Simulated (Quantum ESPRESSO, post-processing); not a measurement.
# 1T-NiS2, 1 layer: k-mesh convergence, part 2 of 2

Which setting serves for 1T-NiS2, 1 layer? The runs below step through one kind of setting.

Quantum ESPRESSO 7.5; plane-wave DFT, PBE, SSSP efficiency pseudopotentials.

So far. Step 2 (Self-consistent run: 22×22×1 points): Inside the slab this potential holds the local part of the pseudopotentials, which can be repulsive at the nuclei; only its value in the vacuum has a meaning of its own. Step 3 (Self-consistent run: 16×16×1 points): Counted from each run's own zero (the valence top), the vacuum level differs from the first run's by +1 meV.

### 4. Self-consistent run: 11×11×1 points

Input file c2.in:

```
&control
  prefix = 'c2'
  outdir = './out'
  pseudo_dir = './pseudo'
  calculation = 'scf'
  tprnfor = .true.
/
&system
  ibrav = 0
  nat = 3
  ntyp = 2
  ecutwfc = 45
  ecutrho = 360
  occupations = 'smearing'
  smearing = 'fd'
  degauss = 0.004
  assume_isolated = 'esm'
  esm_bc = 'bc1'
/
&electrons
  conv_thr = 1e-07
  mixing_beta = 0.4
  electron_maxstep = 120
  mixing_mode = 'local-TF'
/
ATOMIC_SPECIES
  S   32.0600  s_pbe_v1.4.uspp.F.UPF
  Ni  58.6934  ni_pbe_v1.4.uspp.F.UPF
CELL_PARAMETERS angstrom
  3.35000000000000 0.00000000000000 0.00000000000000
  -1.67500000000000 2.90118510267787 0.00000000000000
  0.00000000000000 0.00000000000000 19.03741273841769
ATOMIC_POSITIONS crystal
  S   0.666666666667 0.333333333333 -0.053510757118
  Ni  0.000000000000 0.000000000000 0.000000000000
  S   0.333333333333 0.666666666667 0.053510757118
K_POINTS automatic
  11 11 1 0 0 0
```

Command:

```bash
> OMP_NUM_THREADS=1 mpirun -n 4 pw.x -nk 4 -in c2.in > c2.out
```

Log:

```text
[banner, memory and clock lines left out]
Program PWSCF v.7.5 starts
[...]
Message from routine setup:
[...]
number of electrons       =        30.00
     number of Kohn-Sham states=           19
     kinetic-energy cutoff     =      45.0000  Ry
     charge density cutoff     =     360.0000  Ry
[...]
number of k points=    16  Fermi-Dirac smearing, width (Ry)=  0.0040
[...]
Dense  grid:   143923 G-vectors     FFT dimensions: (  40,  40, 225)
[...]
negative rho (up, down):  1.273E-04 0.000E+00
     Starting wfcs are   21 randomized atomic wfcs
[...]
negative rho (up, down):  1.024E-02 0.000E+00
[...]
estimated scf accuracy    <      39.12280088 Ry
[...]
negative rho (up, down):  1.123E-02 0.000E+00
[...]
estimated scf accuracy    <       0.06842421 Ry
[...]
negative rho (up, down):  1.076E-02 0.000E+00
[...]
estimated scf accuracy    <       0.23655821 Ry
[...]
negative rho (up, down):  1.046E-02 0.000E+00
[...]
estimated scf accuracy    <       0.05389868 Ry
[...]
negative rho (up, down):  1.011E-02 0.000E+00
[...]
estimated scf accuracy    <       0.05883308 Ry
[...]
negative rho (up, down):  7.722E-03 0.000E+00
[...]
estimated scf accuracy    <       0.00365690 Ry
[...]
negative rho (up, down):  7.453E-03 0.000E+00
[...]
estimated scf accuracy    <       0.00218290 Ry
[...]
negative rho (up, down):  5.678E-03 0.000E+00
[...]
estimated scf accuracy    <       0.00208301 Ry
[...]
negative rho (up, down):  3.677E-03 0.000E+00
[...]
estimated scf accuracy    <       0.00085941 Ry
[...]
negative rho (up, down):  3.361E-03 0.000E+00
[...]
estimated scf accuracy    <       0.00014891 Ry
[...]
negative rho (up, down):  1.712E-03 0.000E+00
[...]
estimated scf accuracy    <       0.00005284 Ry
[...]
negative rho (up, down):  1.554E-03 0.000E+00
[...]
estimated scf accuracy    <       0.00084355 Ry
[...]
negative rho (up, down):  4.890E-04 0.000E+00
[...]
estimated scf accuracy    <       0.00015410 Ry
[...]
negative rho (up, down):  2.950E-04 0.000E+00
[...]
estimated scf accuracy    <       0.00009280 Ry
[...]
negative rho (up, down):  2.710E-04 0.000E+00
[...]
estimated scf accuracy    <       0.00002868 Ry
[...]
negative rho (up, down):  2.726E-04 0.000E+00
[...]
estimated scf accuracy    <       0.00000184 Ry
[...]
negative rho (up, down):  2.723E-04 0.000E+00
[...]
estimated scf accuracy    <       0.00000097 Ry
[...]
negative rho (up, down):  2.822E-04 0.000E+00
[...]
estimated scf accuracy    <       0.00000029 Ry
[...]
negative rho (up, down):  2.938E-04 0.000E+00
[...]
the Fermi energy is    -5.2781 ev
!    total energy              =    -391.50389537 Ry
     estimated scf accuracy    <       0.00000005 Ry
     smearing contrib. (-TS)   =      -0.00004282 Ry
     internal energy E=F+TS    =    -391.50385256 Ry
[...]
one-electron contribution =     296.92846400 Ry
     hartree contribution      =    -152.36146121 Ry
     xc contribution           =     -52.50329145 Ry
     ewald contribution        =    -483.56756390 Ry
     convergence has been achieved in  19 iterations
     negative rho (up, down):  2.938E-04 0.000E+00
[...]
Total force =     0.110750     Total SCF correction =     0.000242
[...]
```

It took 53 s on 4 MPI ranks of Arm Neoverse V1, shared host; peak memory 0.8 GiB.

This step gave:

- free energy: -5326.6819 eV
- energy at zero smearing: -5326.6816 eV
- Fermi energy: -5.278 eV
- valence top, on the run's zero: -5.590 eV
- conduction bottom, on the run's zero: -4.958 eV
- gap by band count: 0.6321 eV
- vacuum line at the lower end of the cell, over the valence top: 5.590 eV
- vacuum line at the upper end of the cell, over the valence top: 5.590 eV

The program's own clock; routines nest. Time by routine:

| routine | wall time (s) | calls |
| --- | --- | --- |
| PWSCF | 52.27 | 1 |
| electrons | 50.16 | 1 |
| c_bands | 26.6 | 19 |
| cegterg | 23.8 | 76 |
| h_psi | 18.27 | 920 |
| fftw | 16.21 | 13780 |
| vloc_psi | 15.75 | 920 |
| sum_band | 7.86 | 19 |
| mix_rho | 7.15 | 19 |
| newd | 5.33 | 20 |
| ffts | 4.26 | 2253 |
| v_of_rho | 3.4 | 20 |
| fft | 1.56 | 269 |
| calbec | 1.46 | 1012 |

Counted from each run's own zero (the valence top), the vacuum level differs from the first run's by +46 meV.

### 5. Self-consistent run: 8×8×1 points

c3.in is the input of step 4 with these lines changed:

```diff
@@ -1,3 +1,3 @@
 &control
-  prefix = 'c2'
+  prefix = 'c3'
   outdir = './out'
@@ -37,2 +37,2 @@
 K_POINTS automatic
-  11 11 1 0 0 0
+  8 8 1 0 0 0
```

Command:

```bash
> OMP_NUM_THREADS=1 mpirun -n 4 pw.x -nk 4 -in c3.in > c3.out
```

Log:

```text
[banner, memory and clock lines left out]
Program PWSCF v.7.5 starts
[...]
Message from routine setup:
[...]
number of electrons       =        30.00
     number of Kohn-Sham states=           19
     kinetic-energy cutoff     =      45.0000  Ry
     charge density cutoff     =     360.0000  Ry
[...]
number of k points=    10  Fermi-Dirac smearing, width (Ry)=  0.0040
[...]
Dense  grid:   143923 G-vectors     FFT dimensions: (  40,  40, 225)
[...]
negative rho (up, down):  1.273E-04 0.000E+00
     Starting wfcs are   21 randomized atomic wfcs
[...]
negative rho (up, down):  1.032E-02 0.000E+00
[...]
estimated scf accuracy    <      39.41527802 Ry
[...]
negative rho (up, down):  1.254E-02 0.000E+00
[...]
estimated scf accuracy    <       0.06631971 Ry
[...]
negative rho (up, down):  1.056E-02 0.000E+00
[...]
estimated scf accuracy    <       0.21244261 Ry
[...]
negative rho (up, down):  5.785E-03 0.000E+00
[...]
estimated scf accuracy    <       0.05110129 Ry
[...]
negative rho (up, down):  3.050E-03 0.000E+00
[...]
estimated scf accuracy    <       0.05259733 Ry
[...]
negative rho (up, down):  1.187E-03 0.000E+00
[...]
estimated scf accuracy    <       0.00481230 Ry
[...]
negative rho (up, down):  1.170E-03 0.000E+00
[...]
estimated scf accuracy    <       0.00265490 Ry
[...]
negative rho (up, down):  1.210E-03 0.000E+00
[...]
estimated scf accuracy    <       0.00129680 Ry
[...]
negative rho (up, down):  1.098E-03 0.000E+00
[...]
estimated scf accuracy    <       0.00092713 Ry
[...]
negative rho (up, down):  8.933E-04 0.000E+00
[...]
estimated scf accuracy    <       0.00014386 Ry
[...]
negative rho (up, down):  7.672E-04 0.000E+00
[...]
estimated scf accuracy    <       0.00000990 Ry
[...]
negative rho (up, down):  6.092E-04 0.000E+00
[...]
estimated scf accuracy    <       0.00000582 Ry
[...]
negative rho (up, down):  4.357E-04 0.000E+00
[...]
estimated scf accuracy    <       0.00000387 Ry
[...]
negative rho (up, down):  3.947E-04 0.000E+00
[...]
estimated scf accuracy    <       0.00000781 Ry
[...]
negative rho (up, down):  3.529E-04 0.000E+00
[...]
estimated scf accuracy    <       0.00000114 Ry
[...]
negative rho (up, down):  3.665E-04 0.000E+00
[...]
estimated scf accuracy    <       0.00000063 Ry
[...]
negative rho (up, down):  3.441E-04 0.000E+00
[...]
estimated scf accuracy    <       0.00000016 Ry
[...]
negative rho (up, down):  3.096E-04 0.000E+00
[...]
estimated scf accuracy    <       0.00000012 Ry
[...]
negative rho (up, down):  2.952E-04 0.000E+00
[...]
estimated scf accuracy    <       0.00000054 Ry
[...]
negative rho (up, down):  2.942E-04 0.000E+00
[...]
the Fermi energy is    -5.3011 ev
!    total energy              =    -391.50405304 Ry
     estimated scf accuracy    <          4.3E-09 Ry
     smearing contrib. (-TS)   =      -0.00010160 Ry
     internal energy E=F+TS    =    -391.50395143 Ry
[...]
one-electron contribution =     296.90967858 Ry
     hartree contribution      =    -152.34215868 Ry
     xc contribution           =     -52.50390743 Ry
     ewald contribution        =    -483.56756390 Ry
     convergence has been achieved in  20 iterations
     negative rho (up, down):  2.942E-04 0.000E+00
[...]
Total force =     0.111636     Total SCF correction =     0.000153
[...]
```

It took 45 s on 4 MPI ranks; peak memory 0.84 GiB; 3 min of CPU time.

Read from the output:

- free energy: -5326.6840 eV
- energy at zero smearing: -5326.6833 eV
- Fermi energy: -5.301 eV
- valence top, on the run's zero: -5.541 eV
- conduction bottom, on the run's zero: -5.062 eV
- gap by band count: 0.4785 eV
- vacuum line at the lower end of the cell, over the valence top: 5.541 eV
- vacuum line at the upper end of the cell, over the valence top: 5.541 eV

The program's own clock; routines nest. Time by routine:

| routine | wall time (s) | calls |
| --- | --- | --- |
| PWSCF | 44.89 | 1 |
| electrons | 42.86 | 1 |
| c_bands | 18.76 | 20 |
| cegterg | 17.25 | 60 |
| h_psi | 13.37 | 625 |
| fftw | 12.02 | 10196 |
| vloc_psi | 11.58 | 625 |
| sum_band | 7.62 | 20 |
| mix_rho | 7.52 | 20 |
| newd | 5.6 | 21 |
| ffts | 4.49 | 2378 |
| v_of_rho | 3.54 | 21 |
| fft | 1.64 | 282 |
| init_run | 1.21 | 1 |

Counted from each run's own zero (the valence top), the vacuum level differs from the first run's by -4 meV.

### 6. Ground state: 6×6×1 points

c4.in is the input of step 5 with these lines changed:

```diff
@@ -1,3 +1,3 @@
 &control
-  prefix = 'c3'
+  prefix = 'c4'
   outdir = './out'
@@ -37,2 +37,2 @@
 K_POINTS automatic
-  8 8 1 0 0 0
+  6 6 1 0 0 0
```

Command:

```bash
> OMP_NUM_THREADS=1 mpirun -n 4 pw.x -nk 2 -in c4.in > c4.out
```

Log:

```text
[banner, memory and clock lines left out]
Program PWSCF v.7.5 starts
[...]
Message from routine setup:
[...]
number of electrons       =        30.00
     number of Kohn-Sham states=           19
     kinetic-energy cutoff     =      45.0000  Ry
     charge density cutoff     =     360.0000  Ry
[...]
number of k points=     7  Fermi-Dirac smearing, width (Ry)=  0.0040
[...]
Dense  grid:   143923 G-vectors     FFT dimensions: (  40,  40, 225)
[...]
negative rho (up, down):  1.273E-04 0.000E+00
     Starting wfcs are   21 randomized atomic wfcs
[...]
negative rho (up, down):  1.002E-02 0.000E+00
[...]
estimated scf accuracy    <      38.60817267 Ry
[...]
negative rho (up, down):  1.191E-02 0.000E+00
[...]
estimated scf accuracy    <       0.06679316 Ry
[...]
negative rho (up, down):  1.155E-02 0.000E+00
[...]
estimated scf accuracy    <       0.19047887 Ry
[...]
negative rho (up, down):  1.139E-02 0.000E+00
[...]
estimated scf accuracy    <       0.06640446 Ry
[...]
negative rho (up, down):  1.093E-02 0.000E+00
[...]
estimated scf accuracy    <       0.02059071 Ry
[...]
negative rho (up, down):  8.580E-03 0.000E+00
[...]
estimated scf accuracy    <       0.00064718 Ry
[...]
negative rho (up, down):  8.624E-03 0.000E+00
[...]
estimated scf accuracy    <       0.00143919 Ry
[...]
negative rho (up, down):  7.005E-03 0.000E+00
[...]
estimated scf accuracy    <       0.00162897 Ry
[...]
negative rho (up, down):  3.565E-03 0.000E+00
[...]
estimated scf accuracy    <       0.00178843 Ry
[...]
negative rho (up, down):  3.897E-03 0.000E+00
[...]
estimated scf accuracy    <       0.00250606 Ry
[...]
negative rho (up, down):  2.992E-03 0.000E+00
[...]
estimated scf accuracy    <       0.00172950 Ry
[...]
negative rho (up, down):  2.443E-03 0.000E+00
[...]
estimated scf accuracy    <       0.00177637 Ry
[...]
negative rho (up, down):  2.716E-03 0.000E+00
[...]
estimated scf accuracy    <       0.00046850 Ry
[...]
negative rho (up, down):  2.293E-03 0.000E+00
[...]
estimated scf accuracy    <       0.00020355 Ry
[...]
negative rho (up, down):  5.212E-04 0.000E+00
[...]
estimated scf accuracy    <       0.00025294 Ry
[...]
negative rho (up, down):  3.311E-04 0.000E+00
[...]
estimated scf accuracy    <       0.00000723 Ry
[...]
negative rho (up, down):  3.290E-04 0.000E+00
[...]
estimated scf accuracy    <       0.00000669 Ry
[...]
negative rho (up, down):  2.648E-04 0.000E+00
[...]
estimated scf accuracy    <       0.00000694 Ry
[...]
negative rho (up, down):  2.838E-04 0.000E+00
[...]
estimated scf accuracy    <       0.00000157 Ry
[...]
negative rho (up, down):  2.815E-04 0.000E+00
[...]
estimated scf accuracy    <       0.00000661 Ry
[...]
negative rho (up, down):  2.671E-04 0.000E+00
[...]
estimated scf accuracy    <       0.00000211 Ry
[...]
negative rho (up, down):  2.908E-04 0.000E+00
[...]
estimated scf accuracy    <       0.00000041 Ry
[...]
negative rho (up, down):  2.932E-04 0.000E+00
[...]
the Fermi energy is    -5.2707 ev
!    total energy              =    -391.50385116 Ry
     estimated scf accuracy    <       0.00000002 Ry
     smearing contrib. (-TS)   =      -0.00000958 Ry
     internal energy E=F+TS    =    -391.50384158 Ry
[...]
one-electron contribution =     296.94716368 Ry
     hartree contribution      =    -152.38043490 Ry
     xc contribution           =     -52.50300646 Ry
     ewald contribution        =    -483.56756390 Ry
     convergence has been achieved in  23 iterations
     negative rho (up, down):  2.932E-04 0.000E+00
[...]
Total force =     0.107158     Total SCF correction =     0.000311
[...]
```

Elapsed: 38 s, on 4 MPI ranks; peak memory 0.72 GiB.

Numbers from this step:

```
free energy                                                    : -5326.6813 eV
energy at zero smearing                                        : -5326.6812 eV
Fermi energy                                                   : -5.271 eV
valence top, on the run's zero                                 : -5.727 eV
conduction bottom, on the run's zero                           : -4.838 eV
gap by band count                                              : 0.8884 eV
vacuum line at the lower end of the cell, over the valence top : 5.727 eV
vacuum line at the upper end of the cell, over the valence top : 5.727 eV
```

The program's own clock; routines nest. Time by routine:

| routine | wall time (s) | calls |
| --- | --- | --- |
| PWSCF | 36.97 | 1 |
| electrons | 35.52 | 1 |
| c_bands | 15.11 | 23 |
| cegterg | 14.27 | 92 |
| h_psi | 11.17 | 886 |
| fftw | 10.23 | 15322 |
| vloc_psi | 9.79 | 886 |
| sum_band | 8.15 | 23 |
| newd | 6.24 | 24 |
| mix_rho | 4.24 | 23 |
| ffts | 2.51 | 2753 |
| v_of_rho | 2.01 | 24 |
| fft | 0.98 | 321 |
| calbec | 0.83 | 994 |

Counted from each run's own zero (the valence top), the vacuum level differs from the first run's by +182 meV.

### 7. Self-consistent run: 4×4×1 points

c5.in is the input of step 6 with these lines changed:

```diff
@@ -1,3 +1,3 @@
 &control
-  prefix = 'c4'
+  prefix = 'c5'
   outdir = './out'
@@ -37,2 +37,2 @@
 K_POINTS automatic
-  6 6 1 0 0 0
+  4 4 1 0 0 0
```

Command:

```bash
> OMP_NUM_THREADS=1 mpirun -n 4 pw.x -nk 1 -in c5.in > c5.out
```

Log:

```text
[banner, memory and clock lines left out]
Program PWSCF v.7.5 starts
[...]
Message from routine setup:
[...]
number of electrons       =        30.00
     number of Kohn-Sham states=           19
     kinetic-energy cutoff     =      45.0000  Ry
     charge density cutoff     =     360.0000  Ry
[...]
number of k points=     4  Fermi-Dirac smearing, width (Ry)=  0.0040
[...]
Dense  grid:   143923 G-vectors     FFT dimensions: (  40,  40, 225)
[...]
negative rho (up, down):  1.273E-04 0.000E+00
     Starting wfcs are   21 randomized atomic wfcs
[...]
negative rho (up, down):  1.117E-02 0.000E+00
[...]
estimated scf accuracy    <      39.72197407 Ry
[...]
negative rho (up, down):  1.053E-02 0.000E+00
[...]
estimated scf accuracy    <       0.07165288 Ry
[...]
negative rho (up, down):  1.004E-02 0.000E+00
[...]
estimated scf accuracy    <       0.14307486 Ry
[...]
negative rho (up, down):  9.454E-03 0.000E+00
[...]
estimated scf accuracy    <       0.05507338 Ry
[...]
negative rho (up, down):  9.256E-03 0.000E+00
[...]
estimated scf accuracy    <       0.09592009 Ry
[...]
negative rho (up, down):  7.235E-03 0.000E+00
[...]
estimated scf accuracy    <       0.00404917 Ry
[...]
negative rho (up, down):  6.759E-03 0.000E+00
[...]
estimated scf accuracy    <       0.00168134 Ry
[...]
negative rho (up, down):  4.051E-03 0.000E+00
[...]
estimated scf accuracy    <       0.00195848 Ry
[...]
negative rho (up, down):  3.706E-03 0.000E+00
[...]
estimated scf accuracy    <       0.00022049 Ry
[...]
negative rho (up, down):  3.004E-03 0.000E+00
[...]
estimated scf accuracy    <       0.00017296 Ry
[...]
negative rho (up, down):  1.590E-03 0.000E+00
[...]
estimated scf accuracy    <       0.00006789 Ry
[...]
negative rho (up, down):  1.270E-03 0.000E+00
[...]
estimated scf accuracy    <       0.00031516 Ry
[...]
negative rho (up, down):  4.550E-04 0.000E+00
[...]
estimated scf accuracy    <       0.00003216 Ry
[...]
negative rho (up, down):  3.141E-04 0.000E+00
[...]
estimated scf accuracy    <       0.00001406 Ry
[...]
negative rho (up, down):  3.254E-04 0.000E+00
[...]
estimated scf accuracy    <       0.00000921 Ry
[...]
negative rho (up, down):  3.135E-04 0.000E+00
[...]
estimated scf accuracy    <       0.00000052 Ry
[...]
negative rho (up, down):  2.976E-04 0.000E+00
[...]
estimated scf accuracy    <       0.00000047 Ry
[...]
negative rho (up, down):  2.986E-04 0.000E+00
[...]
the Fermi energy is    -5.3196 ev
!    total energy              =    -391.49826995 Ry
     estimated scf accuracy    <       0.00000003 Ry
     smearing contrib. (-TS)   =      -0.00010333 Ry
     internal energy E=F+TS    =    -391.49816662 Ry
[...]
one-electron contribution =     296.71867460 Ry
     hartree contribution      =    -152.14040072 Ry
     xc contribution           =     -52.50887660 Ry
     ewald contribution        =    -483.56756390 Ry
     convergence has been achieved in  18 iterations
     negative rho (up, down):  2.986E-04 0.000E+00
[...]
Total force =     0.119446     Total SCF correction =     0.000299
[...]
```

Wall time 21 s (4 MPI ranks); peak memory 0.67 GiB; 83 s of CPU time.

Read from the output:

| Item | Value |
| --- | --- |
| free energy | -5326.6053 eV |
| energy at zero smearing | -5326.6046 eV |
| Fermi energy | -5.320 eV |
| valence top, on the run's zero | -5.647 eV |
| conduction bottom, on the run's zero | -4.992 eV |
| gap by band count | 0.6544 eV |
| vacuum line at the lower end of the cell, over the valence top | 5.647 eV |
| vacuum line at the upper end of the cell, over the valence top | 5.647 eV |

The program's own clock; routines nest. Time by routine:

| routine | wall time (s) | calls |
| --- | --- | --- |
| PWSCF | 20.39 | 1 |
| electrons | 19.27 | 1 |
| c_bands | 6.44 | 18 |
| cegterg | 6.29 | 72 |
| sum_band | 5.76 | 18 |
| newd | 4.83 | 19 |
| h_psi | 4.78 | 773 |
| fftw | 4.33 | 12482 |
| vloc_psi | 4.17 | 773 |
| mix_rho | 1.77 | 18 |
| ffts | 1 | 2128 |
| v_of_rho | 0.72 | 19 |
| init_run | 0.57 | 1 |
| forces | 0.38 | 1 |

Counted from each run's own zero (the valence top), the vacuum level differs from the first run's by +102 meV.

### 8. The series side by side

All levels:

| level | vacuum level over the valence top (eV) | its change from the first (meV) | energy from the first (meV an atom) | SCF iterations | wall time (s) | peak memory (GiB) | CPU time (s) |
| --- | --- | --- | --- | --- | --- | --- | --- |
| 22×22×1 points | 5.545 | 0 | 0 | 24 | 138.8 | 0.92 | 554.9 |
| 16×16×1 points | 5.545 | 0.5188 | -0.01397 | 20 | 86.22 | 0.69 | 344.5 |
| 11×11×1 points | 5.59 | 45.72 | -0.1364 | 19 | 52.81 | 0.8 | 210.9 |
| 8×8×1 points | 5.541 | -3.954 | -0.7182 | 20 | 45.43 | 0.84 | 181.4 |
| 6×6×1 points | 5.727 | 182.3 | -0.01127 | 23 | 37.52 | 0.72 | 149.7 |
| 4×4×1 points | 5.647 | 102.2 | 25.51 | 18 | 20.93 | 0.67 | 83.44 |

### 9. Outcome

```yaml
vacuum_level_over_the_valence_top_22x22x1_points: 5.545 eV
cheapest_step_of_the_main_series_that_with_all_steps_before_it_keeps_the_vacuum_level_within_20_mev_of_the_first: 16×16×1 points: +1 meV, 5.7 min of CPU time against 9.2 min
setting_with_the_largest_shift_of_the_level: 6×6×1 points: +182 meV
```

**Reading.** The cheapest step of the main series that, with all steps before it, keeps the vacuum level within 20 meV of the first is 16×16×1 points: +1 meV, 5.7 min of CPU time against 9.2 min. Over the series the energy moves by up to 25.5 meV an atom and the vacuum level by up to 182 meV. The error doesn't fall steadily with the mesh. The zero is the highest filled level on the mesh, so the level hangs on whether a mesh holds the k-point of the valence top. The times come from a shared host and are rough. Peak memory is sampled during the run and can miss the peak. The geometry is as built, not relaxed.

[Logs are printed without paths, hosts, clocks, repeated set-up lines and the standing remarks that a program may print on its own settings, such as how far it seeks lower states.]

[Hosts, paths, dates, database ids (printed as entryN), source tags and the programs' standing remarks are cut or masked in the printed files.]

[Maps of the electrostatic potential energy from the unnamed code leave out the sawtooth potential of an applied field or a dipole correction, so their vacuum need not be flat; planar profiles and work functions include it.]
